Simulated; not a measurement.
**One crystal, many levels of theory: HfSeS (2H monolayer (Janus))**

Aim: the gap of HfSeS (2H monolayer (Janus)) at several levels of theory on one structure, with the time that each takes.

Method: density functionals, hybrids and G0W0, plane waves, PAW.

## (1) The structure

The cell holds 3 atoms: 1 Hf, 1 S and 1 Se. Its edges and angles: a = 3.612 Å, b = 3.612 Å, c = 29.700 Å, α = 90.0°, β = 90.0°, γ = 120.0°. Vacuum lies along c.

The structure was relaxed with PBE. The runs that relaxed it are not among those shown. Spin-orbit coupling is left out unless a step names it. The default PAW set here is soft_2. Its files were made with PBE. The Coulomb interaction is cut off across the vacuum.

## (2) PBE on the 6×6×1 mesh

Levels along a band path and on the mesh show where this functional puts the band edges.

This step: DFT, PBE, plane waves, PAW.

The input, input.yaml:

```yaml
crystal:
  lattice:
    - [3.6118095784, 0.0, 0.0]
    - [-1.8059047892, 3.1279188485, 0.0]
    - [0.0, 0.0, 29.7]
  atoms:
    - { symbol: Hf, position: [0.3333333333, 0.6666666667, 0.5039189621] }
    - { symbol: S, position: [0.6666666667, 0.3333333333, 0.5545646135] }
    - { symbol: Se, position: [0.6666666667, 0.3333333333, 0.4454353865] }
  periodic: [true, true, false]
kpoints:
  mp_grid: { grid: [6, 6, 1] }
  band_path:
    path:
      - [0, 0, 0]
      - [0.5, 0, 0]
      - [0.3333333333333, 0.3333333333333, 0]
      - [0, 0, 0]
    npoints: 10
hamiltonian:
  xc: pbe
scf:
  occupations: { method: fermi_dirac, width: 0.02 }
  n_extra_bands: 5
output:
  eigenvalues: true
  write_density: true
  write_potential: true
  elf: true
  volumetric_format: npy
```

Launch:

```console
$ dft run input.yaml --threads 8 --pin off --max-ram 13824MiB --backend cpu --events-out ev --progress --plain --runs-dir out
```

Numbers of over 12 decimals in the logs are rounded to 6 here.

Log:

```text
scf.n_extra_bands = 5 over 24 filled bands (N_el = 48.0): the run solves 29 bands
Engine: dft, aarch64-unknown-linux-gnu
Pseudopotentials: kind: paw
Pseudopotential: Hf, paw, valence charge 26, recommended cutoff 420 eV (normal), Hf.paw
Pseudopotential: S, paw, valence charge 6, recommended cutoff 420 eV (normal), S.paw
Pseudopotential: Se, paw, valence charge 16, recommended cutoff 420 eV (normal), Se.paw
Functional definition: PBE
  parameter kappa = 0.804
  parameter beta = 0.066725
  exchange = pbe_x(kappa = kappa, mu = beta*pi^2/3)
  correlation = pbe_c(beta = beta)
Crystal: 3 atoms, lattice volume = 335.534 Å³
Basis set: ecut = 420 eV, 6435 PW (Γ)
Bands: 29, of which v1, the nominal top of the filled ones, is band 24 counted from 1 (23 counted from 0)
Symmetry: 6 space group operations
Space group: P3m1 (ITA 156), of the structure as read, at distance tolerance 6.9e-5 Å
k-points: 7 of 36 (time reversal used)
Non-local potential: Hf, projectors of the file, l = 0: 3, l = 1: 2, l = 2: 2, l = 3: 3
Non-local potential: S, projectors of the file, l = 0: 2, l = 1: 2, l = 2: 2
Non-local potential: Se, projectors of the file, l = 0: 2, l = 1: 2, l = 2: 3, l = 3: 1
PAW form: soft (Blöchl's): semilocal exchange-correlation on the pseudo side does not see the compensation charge
PAW one-centre angular grid: Hf, 590 points (default); XC on 64 Gauss nodes
PAW one-centre angular grid: S, 110 points (default); XC on 64 Gauss nodes
PAW one-centre angular grid: Se, 590 points (default); XC on 64 Gauss nodes
Initial density: superposition of atomic densities (neutral atoms: chi_scale 0, normalization atom), corrected by the library's trained network
Initial wavefunctions: pseudopotential atomic-orbital guess
Functional: x = pbe(κ = 0.804, μ = 0.219515), c = pbe(β = 0.066725)
SCF iter   1: F=—  HF=-22096.283901 eV  |F-HF|=—  |Δ(HF+E_count)|=         —  Δρ=1.83e-3  dr2=3.70e-2  ethr=1.77e-3  ⟨swp⟩=14.0  Hψ=1310  notcnv=0
preconditioner: auto → Resta (q_TF=auto, 1.973 Å⁻¹)  ε∞=1.9  [insulator: Δε(μ)=1.062 eV  Ē_g=11.841 eV  σ=0.020 eV  W_gap=1.00  n_scr=18 (ndim 8)  ℏωp=11.1 eV  f_vac=0.773  D(μ)=0.00/eV (n_scr^D=0)  ε∞_Penn≈1.9  vacuum switching on, ρ_ref=1.0e-2 e/Å³]
SCF iter   2: F=—  HF=-22096.299597 eV  |F-HF|=—  |Δ(HF+E_count)|=   1.57e-2  Δρ=2.07e-3  dr2=1.30e-1  ethr=7.70e-5  ⟨swp⟩=4.9  Hψ=547  notcnv=0  defer=6
SCF iter   3: F=—  HF=-22096.288569 eV  |F-HF|=—  |Δ(HF+E_count)|=   1.10e-2  Δρ=7.96e-4  dr2=3.13e-3  ethr=7.70e-5  ⟨swp⟩=3.7  Hψ=309  notcnv=0  defer=6
SCF iter   4: F=—  HF=-22096.290475 eV  |F-HF|=—  |Δ(HF+E_count)|=   1.91e-3  Δρ=3.74e-4  dr2=1.80e-3  ethr=6.53e-6  ⟨swp⟩=3.4  Hψ=472  notcnv=0  defer=6
SCF iter   5: F=—  HF=-22096.290215 eV  |F-HF|=—  |Δ(HF+E_count)|=   2.60e-4  Δρ=1.10e-4  dr2=4.95e-5  ethr=3.76e-6  ⟨swp⟩=2.6  Hψ=281  notcnv=0  defer=6
SCF iter   6: F=—  HF=-22096.290194 eV  |F-HF|=—  |Δ(HF+E_count)|=   2.02e-5  Δρ=4.66e-5  dr2=8.15e-6  ethr=1.03e-7  ⟨swp⟩=3.1  Hψ=426  notcnv=0  defer=6
SCF iter   7: F=—  HF=-22096.290201 eV  |F-HF|=—  |Δ(HF+E_count)|=   6.67e-6  Δρ=1.47e-5  dr2=1.54e-6  ethr=1.70e-8  ⟨swp⟩=3.0  Hψ=392  notcnv=0  defer=6
SCF iter   8: F=—  HF=-22096.290201 eV  |F-HF|=—  |Δ(HF+E_count)|=   1.53e-7  Δρ=5.75e-6  dr2=1.88e-7  ethr=3.22e-9  ⟨swp⟩=3.4  Hψ=398  notcnv=0  defer=6
SCF iter   9: F=-22096.290201 eV  HF=-22096.290201 eV  |F-HF|=7.57e-10  |Δ(HF+E_count)|=   4.56e-8  Δρ=1.34e-6  dr2=7.98e-9  ethr=2.08e-10  ⟨swp⟩=11.0  Hψ=818  notcnv=0
SCF 1 converged in 9 iterations: F = -22096.290201 eV  dr2 = 7.98e-9
[...]
NSCF: frozen V_eff on 31 k-points
WARN: The output density's exchange-correlation potential varies sharply where the density is thin. Do not read a vacuum level from v_tot or v_xc, or from such a field of the output density. On a cell that repeats whose density bears no net charge and no dipole along the vacuum's axis use v_es (v_loc + v_h of the components); under efield.dipole_correction with no amplitude use v_es + v_field, which holds any externa [...]
SCF converged after 9 iterations
Free energy (F): -22096.290201 eV
Harris-Foulkes:  -22096.290201 eV  (|F-HF|=7.57e-10)
Internal energy: -22096.290201 eV  (E = F + TS)
E sigma→0 (E₀):  -22096.290201 eV
Fermi energy:    -6.077145 eV
--- Per-component energies (eV) ---
  E_band       = -1312.381174
  E_kinetic    = 646.080065
  E_local      = -120636.297873  (includes V_loc(G=0)·N_el)
  E_nonlocal   = -1811.715300
  E_hartree    = 59650.237733
  E_xc         = -500.795706
  E_vxc        = -451.011814  (∫ρ·V_xc dr)
  E_paw        = -9437.845589  (= ΣΔE_a)
  E_vpaw       = 1640.082826  (= ΣTr[D̂ρ^β])
  E_aug_tail   = -0.000572  (compensation charges beyond the density's cutoff)
  E_ewald      = 49994.047040
  E_smearing   = -0.000000  (= −TS)
  E_closure    = 0.000000  (closes the sum)
  Σ components = -22096.290201   (vs F -22096.290201, Δ=0.00e0)
--- Band table (eV; the first three rows and the last of 7) ---
  k-point 0: bands = [... 20 lower, -8.1646, -6.9619, -6.5833, -6.5833, -3.9804, -2.4676, -2.4676, -2.3292, ... 1 higher]
  k-point 1: bands = [... 20 lower, -8.0901, -7.6680, -6.8753, -6.6885, -4.5701, -2.6706, -2.5046, -2.2704, ... 1 higher]
  k-point 2: bands = [... 20 lower, -8.9344, -8.2382, -6.9844, -6.8510, -5.4881, -2.3697, -2.2662, -1.6838, ... 1 higher]
  k-point 6: bands = [... 20 lower, -9.1562, -8.9633, -8.1812, -7.0395, -4.7233, -3.2627, -1.2034, -1.0668, ... 1 higher]
```

Wall time 2.9 s (8 threads of Arm Neoverse V1, shared host); peak memory 0.82 GiB.

This step gave:

```yaml
filled_bands: 24
gap: 0.9805 eV
valence_top_at: k = (0.100, 0.100, 0.000)
conduction_bottom_at: k = (0.400, 0.000, 0.000)
least_direct_gap: 1.292 eV
cell_height: 29.70 Å
thickness_between_outer_atoms: 3.241 Å
ionisation_potential_top_face: 6.545 eV
electron_affinity_top_face: 5.564 eV
```

Over mesh and path the gap is 0.981 eV, from k = (0.100, 0.100, 0.000) to k = (0.400, 0.000, 0.000). The least direct gap found is 1.292 eV, at k = (0.400, 0.000, 0.000). On the 6×6×1 mesh alone the same run gives 1.015 eV, so that mesh misses an edge of PBE: 1.015 − 0.981 = +0.034 eV. The program's warnings for this run: xc potential rough in thin density.

## (3) PBE+SOC on the 9×9×1 mesh

This run has two-component orbitals with spin-orbit coupling.

This step: DFT, PBE with spin-orbit coupling, plane waves, PAW.

input.yaml, the sections that differ from step 2:

```yaml
kpoints:
  mp_grid: { grid: [9, 9, 1] }
  band_path:
    path:
      - [0, 0, 0]
      - [0.5, 0, 0]
      - [0.3333333333333, 0.3333333333333, 0]
      - [0, 0, 0]
    npoints: 10
scf:
  occupations: { method: fermi_dirac, width: 0.02 }
  n_extra_bands: 10
magnetization:
  noncollinear: true
  spin_orbit: true
output:
  eigenvalues: true
# crystal, hamiltonian: as in step 2
```

Log:

```text
[...]
non-collinear run that drives no moment, with spin-orbit: no starting moment large enough to seed its density (crystal.atoms[].spin), no starting occupations that ask for one, no magnetisation constraint and no magnetic field, so the semilocal B_xc is pinned to zero
Crystal: 3 atoms, lattice volume = 335.534 Å³
Basis set: ecut = 420 eV, 6435 PW (Γ)
Bands: 58, of which v1, the nominal top of the filled ones, is band 48 counted from 1 (47 counted from 0)
Symmetry: 6 space group operations + 6 with time reversal
[...]
k-points: 12 of 81 (time reversal used)
Projection manifold: j_resolved (fully-relativistic pseudo-atomic orbitals)
[...]
SCF iter   1: F=—  HF=-22115.863268 eV  |F-HF|=—  |Δ(HF+E_count)|=         —  Δρ=2.24e-2  dr2=2.93e0  dr2_m=0.00e0 (ungated)  ethr=3.10e-3  |M|=0.00e0 ∫|m|=0.00e0 μB  |m|>n=0.0e0 m-floor=0.0e0 τ_xc=0.0e0  β_m=0.30  ⟨swp⟩=10.6  Hψ=4202  notcnv=0
[...]
NSCF: frozen V_eff on 31 k-points
SCF converged after 10 iterations
Magnetization: |M| = 0.0000 μB,  M = (+0.0000, +0.0000, +0.0000) μB
Absolute magnetization: 0.0000 μB (∫|m|)
  site 0: m = (+0.0000, +0.0000, +0.0000) μB, |m| = 0.0000 μB  (R = 1.06 Å)
  site 1: m = (+0.0000, +0.0000, +0.0000) μB, |m| = 0.0000 μB  (R = 1.06 Å)
  site 2: m = (+0.0000, +0.0000, +0.0000) μB, |m| = 0.0000 μB  (R = 1.12 Å)
Free energy (F): -22115.099195 eV
[...]
Internal energy: -22115.099195 eV  (E = F + TS)
E sigma→0 (E₀):  -22115.099195 eV
Fermi energy:    -6.031491 eV
[...]
--- Band table (eV; the first three rows and the last of 12) ---
  k-point 0: bands = [... 44 lower, -6.6420, -6.6420, -6.4835, -6.4835, -3.9698, -3.9698, -2.5449, -2.5449, ... 6 higher]
  k-point 1: bands = [... 44 lower, -6.8559, -6.7368, -6.5969, -6.5787, -4.2388, -4.2349, -2.7226, -2.6078, ... 6 higher]
  k-point 2: bands = [... 44 lower, -7.0245, -7.0117, -6.7119, -6.6973, -4.9234, -4.9158, -2.7152, -2.5505, ... 6 higher]
  k-point 11: bands = [... 44 lower, -8.2608, -8.0913, -7.0553, -7.0212, -4.8472, -4.5595, -3.2543, -3.2516, ... 6 higher]
```

Wall time 23 s (8 threads); peak memory 2.8 GiB.

This step gave:

```
filled bands                    : 48
gap                             : 0.9090 eV
valence top at                  : Γ
conduction bottom at            : k = (0.400, 0.000, 0.000)
least direct gap                : 1.203 eV
cell height                     : 29.70 Å
thickness between outer atoms   : 3.241 Å
ionisation potential (top face) : 6.469 eV
electron affinity (top face)    : 5.560 eV
```

Over mesh and path the gap is 0.909 eV, from k = Γ to k = (0.400, 0.000, 0.000). The least direct gap found is 1.203 eV, at k = (0.400, 0.000, 0.000). On the 9×9×1 mesh alone the same run gives 0.915 eV, so that mesh misses an edge of PBE+SOC: 0.915 − 0.909 = +0.006 eV. PBE+SOC against PBE: 0.909 − 0.981 = −0.072 eV. The runs also differ in mesh (6×6×1 and 9×9×1), and the valence top lies at another k point, so how much of this comes from spin-orbit coupling alone is not known.

## (4) HSE06 on the 6×6×1 mesh

HSE06 mixes in a quarter of exact exchange at short range.

This step: DFT, HSE06, plane waves, PAW.

input.yaml, the sections that differ from step 3:

```yaml
kpoints:
  mp_grid: { grid: [6, 6, 1] }
  band_path:
    path:
      - [0.0, 0.0, 0.0]
      - [0.5, 0.0, 0.0]
      - [0.3333333333, 0.3333333333, 0.0]
      - [0.1, 0.1, 0.0]
      - [0.4, 0.0, 0.0]
    npoints: 1
hamiltonian:
  xc: hse06
scf:
  occupations: { method: fixed }
  n_extra_bands: 5
  convergence: { dr2_threshold: 1.0e-10 }
# crystal, output: as in step 3
# magnetization: removed
```

Log:

```text
[...]
davidson cushion auto → on  (no smearing: the cushion is to keep the highest requested band from converging to the state above it; pin scf.eigensolver.cushion to override)
Crystal: 3 atoms, lattice volume = 335.534 Å³
Basis set: ecut = 420 eV, 6435 PW (Γ)
Bands: 29, of which v1, the nominal top of the filled ones, is band 24 counted from 1 (23 counted from 0)
Symmetry: 6 space group operations
[...]
k-points: 7 of 36 (time reversal used)
[...]
k-point 0: bands = [... 20 lower, -8.9700, -7.6722, -7.1916, -7.1916, -3.6305, -2.2034, -2.2034, -1.9926, ... 1 higher]
  k-point 1: bands = [... 20 lower, -8.9102, -8.4080, -7.5143, -7.3821, -4.2984, -2.3777, -2.1375, -1.9222, ... 1 higher]
  k-point 2: bands = [... 20 lower, -9.8372, -9.0955, -7.6684, -7.5646, -5.3406, -1.9485, -1.8703, -1.2939, ... 1 higher]
  k-point 6: bands = [... 20 lower, -10.0740, -9.9066, -9.0238, -7.7808, -4.5097, -2.8421, -0.8328, -0.5597, ... 1 higher]
  the weakly bound empty levels are not read free of the cell's end (exact_exchange)
[key lines of the parts left out:]
Free energy (F): -22098.881534 eV
Fermi energy:    -7.191552 eV
```

The job ended after 57 s (8 threads; peak memory 5 GiB; 6.7 min of CPU time).

This step gave:

| Property | Result |
| --- | --- |
| gap | 1.703 eV |
| valence top at | Γ |
| conduction bottom at | M |
| least direct gap | 2.120 eV |
| ionisation potential (top face) | 7.157 eV |
| electron affinity (top face) | 5.455 eV |
| exact-exchange fraction | 0.25 |

Over mesh and listed points the gap is 1.703 eV, from k = Γ to k = (0.500, 0.000, 0.000). The least direct gap found is 2.120 eV, at k = (0.400, 0.000, 0.000). HSE06 against PBE: 1.703 − 0.981 = +0.722 eV. Mesh, set of files and cutoff are the same, but the valence top and conduction bottom lie at other k points, so this need not be the shift of one pair of states.

## (5) PBE0 on the 6×6×1 mesh

PBE0 mixes in a quarter of exact exchange at all distances.

This step: DFT, PBE0, plane waves, PAW.

input.yaml: that of step 4 with these lines changed.

```diff
@@ -21,3 +21,3 @@
 hamiltonian:
-  xc: hse06
+  xc: pbe0
 scf:
@@ -25,4 +25,7 @@
   n_extra_bands: 5
-  convergence: { dr2_threshold: 1.0e-10 }
 output:
   eigenvalues: true
+  write_density: true
+  write_potential: true
+  elf: true
+  volumetric_format: npy
```

Log:

```text
[...]
Crystal: 3 atoms, lattice volume = 335.534 Å³
Basis set: ecut = 420 eV, 6435 PW (Γ)
Bands: 29, of which v1, the nominal top of the filled ones, is band 24 counted from 1 (23 counted from 0)
Symmetry: 6 space group operations
[...]
k-points: 7 of 36 (time reversal used)
[...]
SCF iter   1: F=—  HF=-22096.283253 eV  |F-HF|=—  |Δ(HF+E_count)|=         —  Δρ=1.88e-3  dr2=3.65e-2  ethr=1.77e-3  ⟨swp⟩=6.9  Hψ=884  notcnv=0
[...]
k-point 0: bands = [... 20 lower, -9.3609, -8.0502, -7.5498, -7.5498, -3.2652, -1.8470, -1.8470, -1.6681, ... 1 higher]
  k-point 1: bands = [... 20 lower, -9.2985, -8.7938, -7.8810, -7.7515, -3.9379, -2.0230, -1.7644, -1.5599, ... 1 higher]
  k-point 2: bands = [... 20 lower, -10.2425, -9.4871, -8.0331, -7.9435, -5.0011, -1.5759, -1.5043, -0.9261, ... 1 higher]
  k-point 6: bands = [... 20 lower, -10.4875, -10.3064, -9.4197, -8.1669, -4.1441, -2.4730, -0.4639, -0.1807, ... 1 higher]
  the weakly bound empty levels are not read free of the cell's end (exact_exchange)
[key lines of the parts left out:]
Free energy (F): -22096.698692 eV
Fermi energy:    -7.549784 eV
```

Elapsed: 56 s, on 8 threads; peak memory 5 GiB.

Numbers from this step:

```yaml
gap: 2.391 eV
valence_top_at: Γ
conduction_bottom_at: M
least_direct_gap: 2.814 eV
ionisation_potential_top_face: 7.517 eV
electron_affinity_top_face: 5.126 eV
exact_exchange_fraction: 0.25
```

Over mesh and listed points the gap is 2.391 eV, from k = Γ to k = (0.500, 0.000, 0.000). The least direct gap found is 2.814 eV, at k = (0.500, 0.000, 0.000). PBE0 against HSE06: 2.391 − 1.703 = +0.688 eV, with the same mesh, files and cutoff, and both edges at the same k points. The program's warnings for this run: xc potential rough in thin density.

## (6) G0W0@PBE, 6×6×1 mesh, 446 empty bands, screening to 70 eV

G0W0 replaces the xc potential by a self-energy built once from the orbitals of the start. Levels are corrected in the window of bands that the input names, at points of the mesh.

This step: G0W0 on PBE, plane waves, PAW.

The input, input.yaml:

```yaml
crystal:
  lattice:
    - [3.6118095784, 0.0, 0.0]
    - [-1.8059047892, 3.1279188485, 0.0]
    - [0.0, 0.0, 29.7]
  atoms:
    - { symbol: Hf, position: [0.3333333333, 0.6666666667, 0.5039189621] }
    - { symbol: S, position: [0.6666666667, 0.3333333333, 0.5545646135] }
    - { symbol: Se, position: [0.6666666667, 0.3333333333, 0.4454353865] }
  periodic: [true, true, false]
kpoints:
  mp_grid: { grid: [6, 6, 1] }
hamiltonian:
  xc: pbe
scf:
  occupations: { method: fixed }
  convergence: { dr2_threshold: 1.0e-10 }
gw:
  n_empty_bands: 446
  ecut_chi: 70.0
  qp_bands: [v2, c2]
  qp_kpoints: band_edges
  screening: { model: contour_deformation }
```

Log:

```text
[...]
Crystal: 3 atoms, lattice volume = 335.534 Å³
Basis set: ecut = 420 eV, 6435 PW (Γ)
Bands: 29, of which v1, the nominal top of the filled ones, is band 24 counted from 1 (23 counted from 0)
Symmetry: 6 space group operations
[...]
k-points: 7 of 36 (time reversal used)
[...]
1    26     -2.6706   -10.5337    -4.0938   -15.2896  0.7172    -1.9711    -2.0084  root
[...]
6    23     -8.1812   -17.4238     2.6239   -14.2003  0.6500    -8.7591    -8.7809  root
     6    24     -7.0394   -18.1125     2.2396   -15.3321  0.6832    -7.6063    -7.5803  root
     6    25     -4.7232   -10.1859    -4.3187   -15.0613  0.6935    -4.1371    -4.1664  root
     6    26     -3.2627   -10.0416    -5.1583   -15.8828  0.7632    -2.5261    -2.5797  root
[key lines of the parts left out:]
SCF converged after 13 iterations
Free energy (F): -22096.290201 eV
Fermi energy:    -6.583236 eV
```

It took 2.7 min on 8 threads; peak memory 7.3 GiB.

This step gave:

| Quantity | Value |
| --- | --- |
| bands summed | 470 |
| plane waves in the screening matrix | 479 |
| G0W0 gap over the corrected points | 1.895 eV |
| k of the valence top | 0, 0, 0 |
| k of the conduction bottom | 0, -0.5, 0 |
| starting gap on the mesh | 1.015 eV |
| Z at the valence top | 0.7046 |
| Z at the conduction bottom | 0.7168 |
| least direct G0W0 gap over the corrected points | 2.318 eV |

Over all 7 irreducible mesh points the G0W0 gap is 1.895 eV, from k = Γ to k = (0.000, -0.500, 0.000). The PBE gap of this run on the mesh is 1.015 eV. The two states that bound the G0W0 gap lie that far apart at the start, so the correction of the gap is 1.895 − 1.015 = +0.880 eV.

(Continued in part 2 of 2.)

[Paths, hosts, dates, memory and timing lines, banners, echoed tables and standing remarks are left out of the program output.]

[Logs are printed without paths, hosts, clocks, repeated set-up lines and the standing remarks that a program may print on its own settings, such as how far it seeks lower states.]

[Runs of the session that timed out or met a known fault of the program may be left out.]

[Cells called generated may have been cut or substituted from an entry of the Crystallography Open Database or the Materials Project.]

[Hosts, paths, dates, database ids (printed as entryN), source tags and the programs' standing remarks are cut or masked in the printed files.]
